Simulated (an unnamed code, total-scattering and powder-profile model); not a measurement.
# ZnBiH6: G(r) from the structure

Space group R-3m (no. 166), a = 6.4349 Å, c = 5.9459 Å.

```
site  atom       x       y       z
  3b    Bi       0       0     1/2
  3a    Zn       0       0       0
 18h     H  0.2051  0.4101  0.5126
```

The structure is made up (other elements in a known structure type) and was relaxed with DFT (PBEsol) in that symmetry; it need not be stable.

Simulated PDF in the usual small-box form: Gaussian pair peaks weighted by bi bj/⟨b⟩² (atomic numbers for X-rays), the baseline −4πρ₀r, resolution damping and a Fourier cut at Qmax. Settings: X-ray weights (bi = Z) (H as D), Uiso Bi 0.0068, Zn 0.0079, H 0.0142 Å², Qmax 30 Å⁻¹, Qdamp 0.045 Å⁻¹, Qbroad 0 Å⁻¹, δ₂ 1 Å², r up to 15.0 Å.

Predict G(r) up to 15 Å.

| maximum (Å) | G (Å⁻²) | heaviest pairs near it |
| --- | --- | --- |
| 2.97 | 2.4 | Bi–Zn 2.973 Å, 2 per Bi on average |
| 3.84 | 10.5 | Bi–Zn 3.845 Å, 6 per Bi on average |
| 4.21 | 16.1 | Bi–Bi 4.211 Å, 6 per Bi on average |

Weights bi bj/⟨b⟩² an atom pair: Bi–Bi 31.13, Bi–Zn 11.25, Bi–H 0.38, Zn–Zn 4.07, Zn–H 0.14, H–H 0.00.

Further pairs under 3.3 Å, not among the heaviest above: Zn–H 1.698 Å, 6 per Zn; Bi–H 2.287 Å, 6 per Bi; H–H 2.293 Å, 3 per H; H–H 2.324 Å, 2 per H; H–H 2.476 Å, 2 per H; Bi–H 2.505 Å, 6 per Bi.

Maxima of clear prominence from the shortest distance on, r in Å (G in Å⁻²): 2.97 (2.4), 3.84 (10.5), 4.21 (16.1), 5.43 (10.0), 6.41 (7.3), 7.09 (6.2), 7.68 (6.2), 8.78 (21.4), 10.00 (12.2), 10.60 (11.4), 11.00 (12.4), 11.53 (-0.7), 12.00 (-3.9), 12.63 (12.3), 13.50 (15.6), 14.23 (10.7).

```
r (Å)  G (Å⁻²)
 0.90    -1.27
 1.10    -1.55
 1.20    -1.69
 1.40    -1.96
 1.50    -2.02
 1.70    -2.00
 1.80    -2.26
 2.00    -2.73
 2.20    -2.43
 2.30    -2.26
 2.50    -2.63
 2.60    -3.05
 2.80    -1.78
 3.00     2.17
 3.10    -0.78
 3.30    -4.25
 3.40    -4.36
 3.60    -2.64
 3.70     2.77
 3.90     9.12
 4.10     9.58
 4.20    16.10
 4.40    -0.33
 4.50    -4.78
 4.70    -5.93
 4.80    -6.37
 5.00    -6.53
 5.20    -3.97
 5.30     2.31
 5.50     7.42
 5.60    -0.81
 5.80    -5.02
 6.00    -1.10
 6.10     0.76
 6.30     5.11
 6.40     7.32
 6.60    -2.85
 6.70    -6.94
 6.90    -3.89
 7.10     6.10
 7.20     1.12
 7.40    -2.59
 7.50     1.44
 7.70     6.12
 7.90    -1.11
 8.00    -5.92
 8.20    -8.37
 8.30    -4.23
 8.50     0.72
 8.60     4.66
 8.80    20.84
 9.00    -0.28
 9.10    -7.02
 9.30   -10.95
 9.40   -11.27
 9.60   -10.59
 9.70    -7.59
 9.90     8.01
10.10     7.67
10.20    -1.28
10.40    -4.75
10.50     5.21
10.70     6.28
10.90     8.38
11.00    12.38
11.20    -0.76
11.30    -6.46
11.50    -0.94
11.60    -2.63
11.80    -8.81
```

Partial contributions at the maxima (each with its share of the baseline):

```csv
r (Å),Bi-Bi,Bi-Zn,Bi-H,Zn-Zn,Zn-H,H-H
2.95,-2.0,5.0,-0.3,-0.3,-0.1,0.0
3.85,-2.5,12.8,0.4,-0.3,0.1,0.0
4.20,16.2,-1.9,0.0,1.9,-0.1,0.0
5.45,10.7,-2.6,0.1,1.3,0.4,0.0
6.40,7.3,-1.1,0.4,0.9,-0.2,0.0
7.10,-4.6,11.6,-0.3,-0.6,0.0,0.0
7.70,4.8,0.6,0.1,0.5,0.1,0.0
8.80,18.4,0.3,-0.1,2.2,0.0,0.0
10.00,7.8,3.6,-0.2,0.9,0.0,0.0
10.60,14.2,-4.6,0.2,1.7,0.0,0.0
11.00,-0.4,13.1,-0.2,0.0,-0.1,0.0
11.55,-6.9,7.4,-0.4,-0.9,-0.1,0.0
```

Cost of the run (unnamed code, cell relaxation, PBEsol, ZnBiH6, 8 atoms, k-mesh 7×7×7, cutoff 420 eV): 6.5 s of wall time on 4 threads of AMD EPYC 7B13 (Zen 3), shared host.

[Logs are printed without paths, hosts, clocks, repeated set-up lines and the standing remarks that a program may print on its own settings, such as how far it seeks lower states.]

[A formula made up here can match a known compound.]
